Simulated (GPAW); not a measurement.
**HfSeS (1T multilayer): G0W0 on several meshes in GPAW**

Aim: the GW shift of HfSeS (1T multilayer) against the k mesh.

Method: LDA and many-body steps on it, plane waves, in GPAW 26.7.0.

## (1) Starting point

The cell holds 6 atoms: 2 Hf, 2 S and 2 Se. Its edges and angles: a = 3.618 Å, b = 3.618 Å, c = 20.100 Å, α = 90.0°, β = 90.0°, γ = 120.0°. It derives from HfSeS. Vacuum lies along c.

As a file:

```xyz
6
Lattice="3.6180 0.0000 0.0000 -1.8090 3.1333 0.0000 0.0000 0.0000 20.1000" Properties=species:S:1:pos:R:3
Hf    0.0000    0.0000    7.2037
S     0.0000    2.0888    8.5952
Se    1.8090    1.0444    5.5917
Hf    0.0000    0.0000   13.0453
S     0.0000    2.0888   14.4317
Se    1.8090    1.0444   11.4308
```

The structure was relaxed with LDA. The runs that relaxed it are not among those shown. Spin-orbit coupling is left out unless a step names it.

## (2) Empty states on the mesh, 9×9×1 mesh, 380 bands

This step: GPAW 26.7.0; DFT, LDA, plane waves, PAW.

The sums over transitions need many empty states on a uniform mesh; this step solves for them.

Input file run.py:

```python
import json
import numpy as np
from gpaw.mpi import world
from gpaw import GPAW

calc = GPAW('gs.gpw').fixed_density(kpts={'size': (9, 9, 1), 'gamma': True},
    parallel={'domain': 1, 'band': 1},
    txt='nscf.txt')
calc.diagonalize_full_hamiltonian(nbands=380)
calc.write('full.gpw', mode='all')
res = {}
kpts = calc.get_ibz_k_points()
res['kpts'] = kpts
res['eigenvalues'] = [calc.get_eigenvalues(kpt=k) for k in range(len(kpts))]
res['n_electrons'] = calc.get_number_of_electrons()

if world.rank == 0:
    with open('result.json', 'w') as f:
        json.dump(res, f, default=lambda x: x.tolist())
```

The run is started by

```
mpirun -n 8 gpaw python run.py
```

Numbers of over 12 decimals in the logs are rounded to 6 here.

The program printed:

```text
Diagonalizing LCAO Hamiltonian
Converting LCAO to pw mode
convergence criteria:
- Maximum integral of absolute [eigenst]ate change: 4e-08 eV^2 / valence electron
maximum number of iterations: 100

SCF iterations
|iter     |     time |      energy | eigst |  dens |
|iter:   1|  |             | +0.39 |       |
|iter:   2|  |             | -0.83 |       |
|iter:   3|  |             | -1.79 |       |
[...]
|iter:  14|  |             | -7.00 |       |
|iter:  15|  |             | -7.37 |       |
|iter:  16|  |             | -7.70c|       |
SCF steps: 16
  __  _  _
 | _ |_)|_||  |
 |__||  | ||/\| - 26.7.0

Input parameters:
  mode=PW(ecut=450.000000),
  convergence={'density': 1e-06, 'bands': -3},
  gpts=array([ 18,  18, 100]),
  kpts=MonkhorstPack(size=(9, 9, 1), gamma=True),
  maxiter=100,
  nbands=33,
  occupations=Occupations(name='fermi-dirac', width=0.001, fixmagmom=False),
  parallel={'domain': 1, 'band': 1},
  xc=XC(name='LDA')
Matrix size: 4941x4941
# Writing to full.gpw (mode='all')
  [... matrices ...]

timing:  # [seconds]
  Total: 297.083  # ━━━━━━━━━━━━━━━━━━━━━━━━━━━━━━━━━━━━━━━━━━━━━━━━━━━━━━━━━
```

Elapsed: 5.4 min, on 8 MPI ranks of Arm Neoverse V1, shared host; peak memory 14 GiB.

Numbers from this step:

| Item | Value |
| --- | --- |
| gap | 0.4702 eV |
| k of the valence top | 0, 0, 0 |
| k of the conduction bottom | 0.4444, 0, 0 |
| least direct gap | 1.392 eV |
| k points computed | 12 |
| lowest point of the top converged band, above the valence top | 73.1157 eV |

On this mesh the gap is 0.470 eV.

## (3) 9×9×1

Now the one-shot GW correction: screening in the RPA, then the self-energy of the levels asked for.

This step: G0W0 on LDA, plane waves, PAW.

Input file run.py:

```python
import json
import numpy as np
from gpaw.mpi import world
from gpaw.response.g0w0 import G0W0

gw = G0W0('full.gpw',
    filename='gw',
    kpts=[0, 9],
    bands=(22, 26),
    ecut=48,
    nbands=172,
    truncation='2D',
    integrate_gamma='sphere',
    q0_correction=True,
    frequencies={'type': 'nonlinear', 'domega0': 0.15, 'omega2': 15.0},
    eta=0.1,
    nblocksmax=True)
gw.calculate()
res = {mode: {k: v for k, v in r.items() if k != 'sigma_eskwn'}
       for mode, r in gw.all_results.items()}

if world.rank == 0:
    with open('result.json', 'w') as f:
        json.dump(res, f, default=lambda x: x.tolist())
```

The run is started by

```
mpirun -n 8 gpaw python run.py
```

The program printed:

```text
Using integrator: PointIntegrator
NonLinearFrequencyDescriptor(from 0.000 to 103.845 eV, 180 points)
Nonperiodic BCs:  [False False  True]
Using integrator: PointIntegrator
NonLinearFrequencyDescriptor(from 0.000 to 103.845 eV, 180 points)
Nonperiodic BCs:  [False False  True]
Applying analytical 2D correction to W:
    Evaluating Gamma point contribution to W on a 23x23x1 grid
  ___  _ _ _
 |   || | | |
 | | || | | |
 |__ ||_____|
 |___|

BZ k-points: Symmetries present (total): 6

  [... matrices ...]
81 k-points: 9 x 9 x 1 Monkhorst-Pack grid
12 k-points in the irreducible part of the Brillouin zone
       k-points in crystal coordinates                weights
   0:     0.00000000    0.00000000    0.00000000          1/81
   1:     0.11111111    0.00000000    0.00000000          6/81
   2:     0.22222222   -0.11111111    0.00000000          6/81
   3:     0.22222222    0.00000000    0.00000000          6/81
   4:     0.33333333   -0.11111111    0.00000000         12/81
   5:     0.33333333    0.00000000    0.00000000          6/81
   6:     0.33333333    0.33333333    0.00000000          2/81
   7:     0.44444444   -0.22222222    0.00000000          6/81
   8:     0.44444444   -0.11111111    0.00000000         12/81
   9:     0.44444444    0.00000000    0.00000000          6/81
          ...
  11:     0.44444444    0.44444444    0.00000000          6/81

Distributing spins, k-points and bands (1 x 2 x 4) over 1 process
Number of blocks: 8

Quasi particle states:
k-points (IBZ indices): [0, 9]
Band range: (22, 26)
  [... matrices ...]
Computational parameters:
Plane wave cut-off: 48 eV
Number of bands: 172
Coulomb cutoff: 2D
Broadening: 0.1 eV

fxc modes: GW
Kernel: RPA
Using full-frequency real axis integration
Summing all q:

Calculating screened Coulomb potential
2D Coulomb truncation
NonLinearFrequencyDescriptor(from 0.000 to 103.845 eV, 180 points)
Removing empty qpoint cache files...

Calculating chi0 body with:
    Ground state adapter containing:
    Number of spins: 1
    Number of kpoints: 81
    Number of irreducible kpoints: 12
    Number of completely occupied states: 24
    Number of partially occupied states: 24
    Occupied states memory: 11.865234375 M / cpu

    Linear response parametrization:
    q_c: [0.0, 0.0, 0.0]
    Number of frequency points: 180
    Planewave cutoff: 48.0
    Number of bands: 172
    Number of planewaves: 167
    Broadening (eta): 0.1
    comm.size: 8
    kncomm.size: 1
    blockcomm.size: 8

    Memory estimate of potentially large arrays:
        chi0_wGG: 9.574928 M / cpu
Integrating chi0 body.

Symmetries of q_c:
    Direct symmetries (Uq -> q): 6
    Indirect symmetries (TUq -> q): 6
In total 12 allowed symmetries.

  [... matrices ...]
12 groups of equivalent kpoints. 85.185185% reduction.

Integral kind: spectral function
Integrating chi0 head and wings.

Symmetries of q_c:
    Direct symmetries (Uq -> q): 6
    Indirect symmetries (TUq -> q): 6
In total 12 allowed symmetries.

  [... matrices ...]
12 groups of equivalent kpoints. 85.185185% reduction.

Integral kind: spectral function wings

Calculating chi0 body with:
    Ground state adapter containing:
    Number of spins: 1
    Number of kpoints: 81
    Number of irreducible kpoints: 12
    Number of completely occupied states: 24
    Number of partially occupied states: 24
[... the further q-points ...]

Results:
f:      Occupation numbers
eps:     KS-eigenvalues [eV]
vxc:     KS vxc [eV]
exx:     Exact exchange [eV]
sigma:   Self-energies [eV]
dsigma:  Self-energy derivatives
Z:       Renormalization factors
qp:      QP-energies [eV]

k-point 0 (0): (0.000, 0.000, 0.000)                GW
band       f     eps     vxc     exx   sigma  dsigma       Z      qp
                                                                   GW
  22   1.000   1.289 -16.357 -17.777   1.621  -0.342   0.745   1.439
  23   1.000   1.289 -16.357 -17.777   1.621  -0.342   0.745   1.439
  24   0.000   2.681 -16.408 -11.100  -3.633  -0.368   0.731   3.905
  25   0.000   2.681 -16.408 -11.100  -3.633  -0.368   0.731   3.905

k-point 1 (9): (0.444, 0.000, 0.000)                GW
band       f     eps     vxc     exx   sigma  dsigma       Z      qp
                                                                   GW
  22   1.000  -0.040 -15.615 -17.770   2.157  -0.376   0.727  -0.039
  23   1.000   0.143 -15.801 -17.889   2.105  -0.368   0.731   0.155
  24   0.000   1.759 -14.912 -10.450  -3.049  -0.350   0.741   2.805
  25   0.000   1.858 -15.110 -10.683  -3.016  -0.351   0.740   2.903
```

The job ended after 7.5 min (8 MPI ranks; peak memory 4.2 GiB).

This step gave:

* G0W0 gap on the points computed: 1.366 eV
* least direct G0W0 gap on the computed points: 2.466 eV
* Z at the valence top: 0.7452
* Z at the conduction bottom: 0.7405
* starting gap on the mesh: 0.4702 eV
* k of the valence top: 0, 0, 0
* k of the conduction bottom: 0.4444, 0, 0

The gap on the mesh goes from 0.47 eV to 1.37 eV, a correction of +0.90 eV.

## (4) Empty states on the mesh, 6×6×1 mesh, 182 bands

This step: DFT, LDA, plane waves, PAW.

Input file run.py:

```python
import json
import numpy as np
from gpaw.mpi import world
from gpaw import GPAW

calc = GPAW('gs.gpw').fixed_density(kpts={'size': (6, 6, 1), 'gamma': True},
    nbands=212,
    convergence={'bands': 182},
    update_fermi_level=True,
    txt='nscf.txt')
calc.write('full.gpw', mode='all')
res = {}
kpts = calc.get_ibz_k_points()
res['kpts'] = kpts
res['eigenvalues'] = [calc.get_eigenvalues(kpt=k) for k in range(len(kpts))]
res['n_electrons'] = calc.get_number_of_electrons()

if world.rank == 0:
    with open('result.json', 'w') as f:
        json.dump(res, f, default=lambda x: x.tolist())
```

The run is started by

```
mpirun -n 8 gpaw python run.py
```

The program printed:

```text
Diagonalizing LCAO Hamiltonian
Converting LCAO to pw mode
convergence criteria:
- Maximum integral of absolute [eigenst]ate change: 4e-08 eV^2 / valence electron
maximum number of iterations: 100

SCF iterations
|iter     |     time |      energy | eigst |  dens |
|iter:   1|  |             | +3.92 |       |
|iter:   2|  |             | +2.71 |       |
|iter:   3|  |             | +1.64 |       |
[...]
|iter:  13|  |             | -6.74 |       |
|iter:  14|  |             | -7.24 |       |
|iter:  15|  |             | -7.70c|       |
SCF steps: 15
  __  _  _
 | _ |_)|_||  |
 |__||  | ||/\| - 26.7.0

Input parameters:
  mode=PW(ecut=450.000000),
  convergence={'bands': 182},
  gpts=array([ 18,  18, 100]),
  kpts=MonkhorstPack(size=(6, 6, 1), gamma=True),
  maxiter=100,
  nbands=212,
  occupations=Occupations(name='fermi-dirac', width=0.001, fixmagmom=False),
  parallel={},
  xc=XC(name='LDA')
# Writing to full.gpw (mode='all')
  [... matrices ...]

timing:  # [seconds]
  Total: 0.122  # ━━━━━━━━━━━━━━━━━━━━━━━━━━━━━━━━━━━━━━━━━━━━━━━━━━━━━━━━━━━
```

Wall time 95 s (8 MPI ranks); peak memory 1.8 GiB.

This step gave:

- gap: 0.4501 eV
- k of the valence top: 0, 0, 0
- k of the conduction bottom: 0.5, 0.5, 0
- least direct gap: 1.392 eV
- k points computed: 7
- lowest point of the top converged band, above the valence top: 41.92 eV

On this mesh the gap is 0.450 eV.

## (5) 6×6×1

This step: G0W0 on LDA, plane waves, PAW.

Input file run.py:

```python
import json
import numpy as np
from gpaw.mpi import world
from gpaw.response.g0w0 import G0W0

gw = G0W0('full.gpw',
    filename='gw',
    kpts=[0, 6],
    bands=(22, 26),
    ecut=48,
    nbands=172,
    truncation='2D',
    integrate_gamma='sphere',
    q0_correction=True,
    frequencies={'type': 'nonlinear', 'domega0': 0.15, 'omega2': 15.0},
    eta=0.1,
    nblocksmax=True)
gw.calculate()
res = {mode: {k: v for k, v in r.items() if k != 'sigma_eskwn'}
       for mode, r in gw.all_results.items()}

if world.rank == 0:
    with open('result.json', 'w') as f:
        json.dump(res, f, default=lambda x: x.tolist())
```

The run is started by

```
mpirun -n 8 gpaw python run.py
```

The program printed:

```text
Using integrator: PointIntegrator
NonLinearFrequencyDescriptor(from 0.000 to 103.845 eV, 180 points)
Nonperiodic BCs:  [False False  True]
Using integrator: PointIntegrator
NonLinearFrequencyDescriptor(from 0.000 to 103.845 eV, 180 points)
Nonperiodic BCs:  [False False  True]
Applying analytical 2D correction to W:
    Evaluating Gamma point contribution to W on a 35x35x1 grid
  ___  _ _ _
 |   || | | |
 | | || | | |
 |__ ||_____|
 |___|

BZ k-points: Symmetries present (total): 6

  [... matrices ...]
36 k-points: 6 x 6 x 1 Monkhorst-Pack grid + [1/12,1/12,0.000000]
7 k-points in the irreducible part of the Brillouin zone
       k-points in crystal coordinates                weights
   0:     0.00000000    0.00000000    0.00000000          1/36
   1:     0.16666667    0.00000000    0.00000000          6/36
   2:     0.33333333   -0.16666667    0.00000000          6/36
   3:     0.33333333    0.00000000    0.00000000          6/36
   4:     0.33333333    0.33333333    0.00000000          2/36
   5:     0.50000000    0.33333333    0.00000000         12/36
   6:     0.50000000    0.50000000    0.00000000          3/36

Distributing spins, k-points and bands (1 x 2 x 4) over 1 process
Number of blocks: 8

Quasi particle states:
k-points (IBZ indices): [0, 6]
Band range: (22, 26)
  [... matrices ...]
Computational parameters:
Plane wave cut-off: 48 eV
Number of bands: 172
Coulomb cutoff: 2D
Broadening: 0.1 eV

fxc modes: GW
Kernel: RPA
Using full-frequency real axis integration
Summing all q:

Calculating screened Coulomb potential
2D Coulomb truncation
NonLinearFrequencyDescriptor(from 0.000 to 103.845 eV, 180 points)
Removing empty qpoint cache files...

Calculating chi0 body with:
    Ground state adapter containing:
    Number of spins: 1
    Number of kpoints: 36
[...]
q_c: [1.3877787807814457e-17, 1.3877787807814457e-17, 0.0]
    Number of frequency points: 180
    Planewave cutoff: 48.0
    Number of bands: 172
    Number of planewaves: 167
    Broadening (eta): 0.1
    comm.size: 8
    kncomm.size: 1
    blockcomm.size: 8

    Memory estimate of potentially large arrays:
        chi0_wGG: 9.574928 M / cpu
Integrating chi0 body.

Symmetries of q_c:
    Direct symmetries (Uq -> q): 6
    Indirect symmetries (TUq -> q): 6
In total 12 allowed symmetries.

  [... matrices ...]
7 groups of equivalent kpoints. 80.555556% reduction.

Integral kind: spectral function
Integrating chi0 head and wings.

Symmetries of q_c:
    Direct symmetries (Uq -> q): 6
    Indirect symmetries (TUq -> q): 6
In total 12 allowed symmetries.

  [... matrices ...]
7 groups of equivalent kpoints. 80.555556% reduction.

Integral kind: spectral function wings

Calculating chi0 body with:
    Ground state adapter containing:
    Number of spins: 1
    Number of kpoints: 36
    Number of irreducible kpoints: 7
    Number of completely occupied states: 24
    Number of partially occupied states: 24
[... the further q-points ...]

Results:
f:      Occupation numbers
eps:     KS-eigenvalues [eV]
vxc:     KS vxc [eV]
exx:     Exact exchange [eV]
sigma:   Self-energies [eV]
dsigma:  Self-energy derivatives
Z:       Renormalization factors
qp:      QP-energies [eV]

k-point 0 (0): (0.000, 0.000, 0.000)                GW
band       f     eps     vxc     exx   sigma  dsigma       Z      qp
                                                                   GW
  22   1.000   1.289 -16.357 -17.885   1.800  -0.350   0.741   1.490
  23   1.000   1.289 -16.357 -17.885   1.800  -0.350   0.741   1.490
  24   0.000   2.681 -16.408 -11.025  -3.779  -0.393   0.718   3.832
[...]
k-point 1 (6): (0.500, 0.500, 0.000)                GW
band       f     eps     vxc     exx   sigma  dsigma       Z      qp
                                                                   GW
[...]
24   0.000   1.739 -14.918 -10.417  -3.152  -0.364   0.733   2.728
  25   0.000   1.837 -15.112 -10.640  -3.137  -0.365   0.733   2.816
```

It took 3.3 min on 8 MPI ranks; peak memory 3.3 GiB; 16 min of CPU time.

This step gave:

```yaml
g0w0_gap_on_the_points_computed: 1.237 eV
least_direct_g0w0_gap_on_the_computed_points: 2.342 eV
z_at_the_valence_top: 0.7408
z_at_the_conduction_bottom: 0.7330
starting_gap_on_the_mesh: 0.4501 eV
k_of_the_valence_top: 0, 0, 0
k_of_the_conduction_bottom: 0.5, 0.5, 0
```

Against G0W0 in GPAW (9×9×1 mesh, 172 bands, screening to 48 eV, full frequency, Hilbert transform), the gap moves by −0.129 eV.

## (6) The runs together

Times are wall times on 8 MPI ranks of Arm Neoverse V1, shared host, good to a factor of about two.

```
  run   mesh  bands  screening cutoff (eV)  DFT gap (eV)  gap on the mesh (eV)  direct (eV)     time
9×9×1  9×9×1    172                     48         0.470                 1.366        2.466  7.5 min
6×6×1  6×6×1    172                     48         0.450                 1.237        2.342  3.3 min
```

## (7) Summary of results

```json
{
  "9×9×1": "1.366 eV",
  "6×6×1": "1.237 eV",
  "known limits": "not at the basis limit; no spin-orbit coupling"
}
```

What this shows: 6×6×1: −0.129 eV against 9×9×1, −0.020 eV of it in the start. Bands and cutoff are finite, so the gap is not at the basis limit. The miss can reach some tenths of an eV and take either sign; the mesh is an error of its own. These stock PAW sets were not made for GW; the filled d or f shell of Hf and Se lies in the frozen core, which bears on start and correction. In the G0W0 runs levels were corrected at 2 k points alone, so a gap called «on the mesh» is the least over those, and an edge elsewhere would be missed. The many-body steps are scalar-relativistic: spin-orbit coupling is not in them.

[Paths, hosts, dates, memory and timing lines, banners, echoed tables and standing remarks are left out of the program output.]

[Logs are printed without paths, hosts, clocks, repeated set-up lines and the standing remarks that a program may print on its own settings, such as how far it seeks lower states.]

[Runs of the session that timed out or met a known fault of the program may be left out.]

[Hosts, paths, dates, database ids (printed as entryN), source tags and the programs' standing remarks are cut or masked in the printed files.]
